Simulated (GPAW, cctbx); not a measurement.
# CdSiP2: what bonding does to one electron reflection, worked out

CdSiP2, I-42d (no. 122), a = 5.7283 Å, b = 5.7283 Å, c = 10.5574 Å, α = 90.00°, β = 90.00°, γ = 90.00°.

```csv
atom,mult.,x,y,z
Cd1,4,0,1/2,1/4
P1,8,0.7052,1/4,1/8
Si1,4,1/2,0,1/4
```

The structure was built from the chalcopyrite structure type, with a starting volume within about 10 % of a database entry's, and then relaxed; it need not be the stable form.

A DFT run (GPAW, PBE, 450 eV, 4×4×4 k-points, Fermi–Dirac width 0.05 eV) gives the static X-ray structure factor of 200 as 120.530 e for the conventional cell; superposed free atoms give 121.572 e. **Problem.** Find the Fourier component V of the crystal potential and the two-beam extinction distance at 80 kV in both cases.

## 1. Geometry

The cell volume is Ω = 346.43 Å³ and d(200) = 2.8641 Å, so g = 1/d = 0.3491 Å⁻¹.

## 2. The nuclei

Electrons feel nuclei as well as electrons, so the nuclear charges are summed with the same phases.

Phase sums Σ exp(2πi h·x), turned so that the total is real and positive: Cd +4.000, P -7.383, Si +4.000. Then F_Z = 48 × (+4.000) + 15 × (-7.383) + 14 × (+4.000) = 137.26 e. The electron term has the same sign for this reflection.

## 3. Mott–Bethe

Poisson's equation, term by term, gives V = (e/4πε₀)(F_Z − F)/(πΩg²), with e/4πε₀ = 14.3996 V Å.

The prefactor is 14.3996 × 2.8641²/(π × 346.43) = 0.10853 V per electron. Free atoms: (137.26 − 121.572) × 0.10853 = 1.703 V. Crystal: (137.26 − 120.530) × 0.10853 = 1.816 V. F changes by -0.86 % and V by +6.6 %: the same 1.04 e is measured against F_Z − F = 15.7 e in place of F = 121.6 e.

## 4. Extinction distance

In the two-beam case ξ = 1/(λU) with U = 2γm₀eV/h², that is ξ = 150.41 V Å²/(γλV).

At 80 kV, λ = 0.04176 Å and γ = 1.1566. Free atoms: ξ = 1829 Å. Crystal: ξ = 1715 Å. The thickness fringes go as sin²(πt/ξ), so the two patterns slip by a quarter of a period when t|1/ξ₁ − 1/ξ₀| = 1/4, at t ≈ 688 nm. Thermal motion, absorption and many-beam coupling, left out here, change a real pattern.

## 5. Answer

V(200) is 1.82 V against 1.70 V, and ξ is 1715 against 1829 Å. Limits: static atoms, two beams.

Run times and hardware (CdSiP2), on shared hosts:

| program | run | level | atoms | k-mesh | cutoff | hardware | wall time |
| --- | --- | --- | --- | --- | --- | --- | --- |
| GPAW | relaxation | PBE | 8 | 3×3×3 | 570 eV | 4 MPI ranks of Intel Xeon at 2.60GHz (Ice Lake) | 2.1 min |
| GPAW | SCF and density | PBE | 8 | 4×4×4 | 450 eV | 4 MPI ranks of Intel Xeon at 2.60GHz (Ice Lake) | 20 s |
| cctbx | structure factors | – | – | – | – | 1 thread of Intel Xeon at 2.60GHz (Ice Lake) | 0.3 s |

Each time is that of one step. Some steps read the files of earlier runs, which need not all be listed here.

[Outputs are excerpts: Python notices, other lines and further rows are left out; steps that failed or that the build refused (PBEsol, TPSS) are not shown.]

[Logs are printed without paths, hosts, clocks, repeated set-up lines and the standing remarks that a program may print on its own settings, such as how far it seeks lower states.]
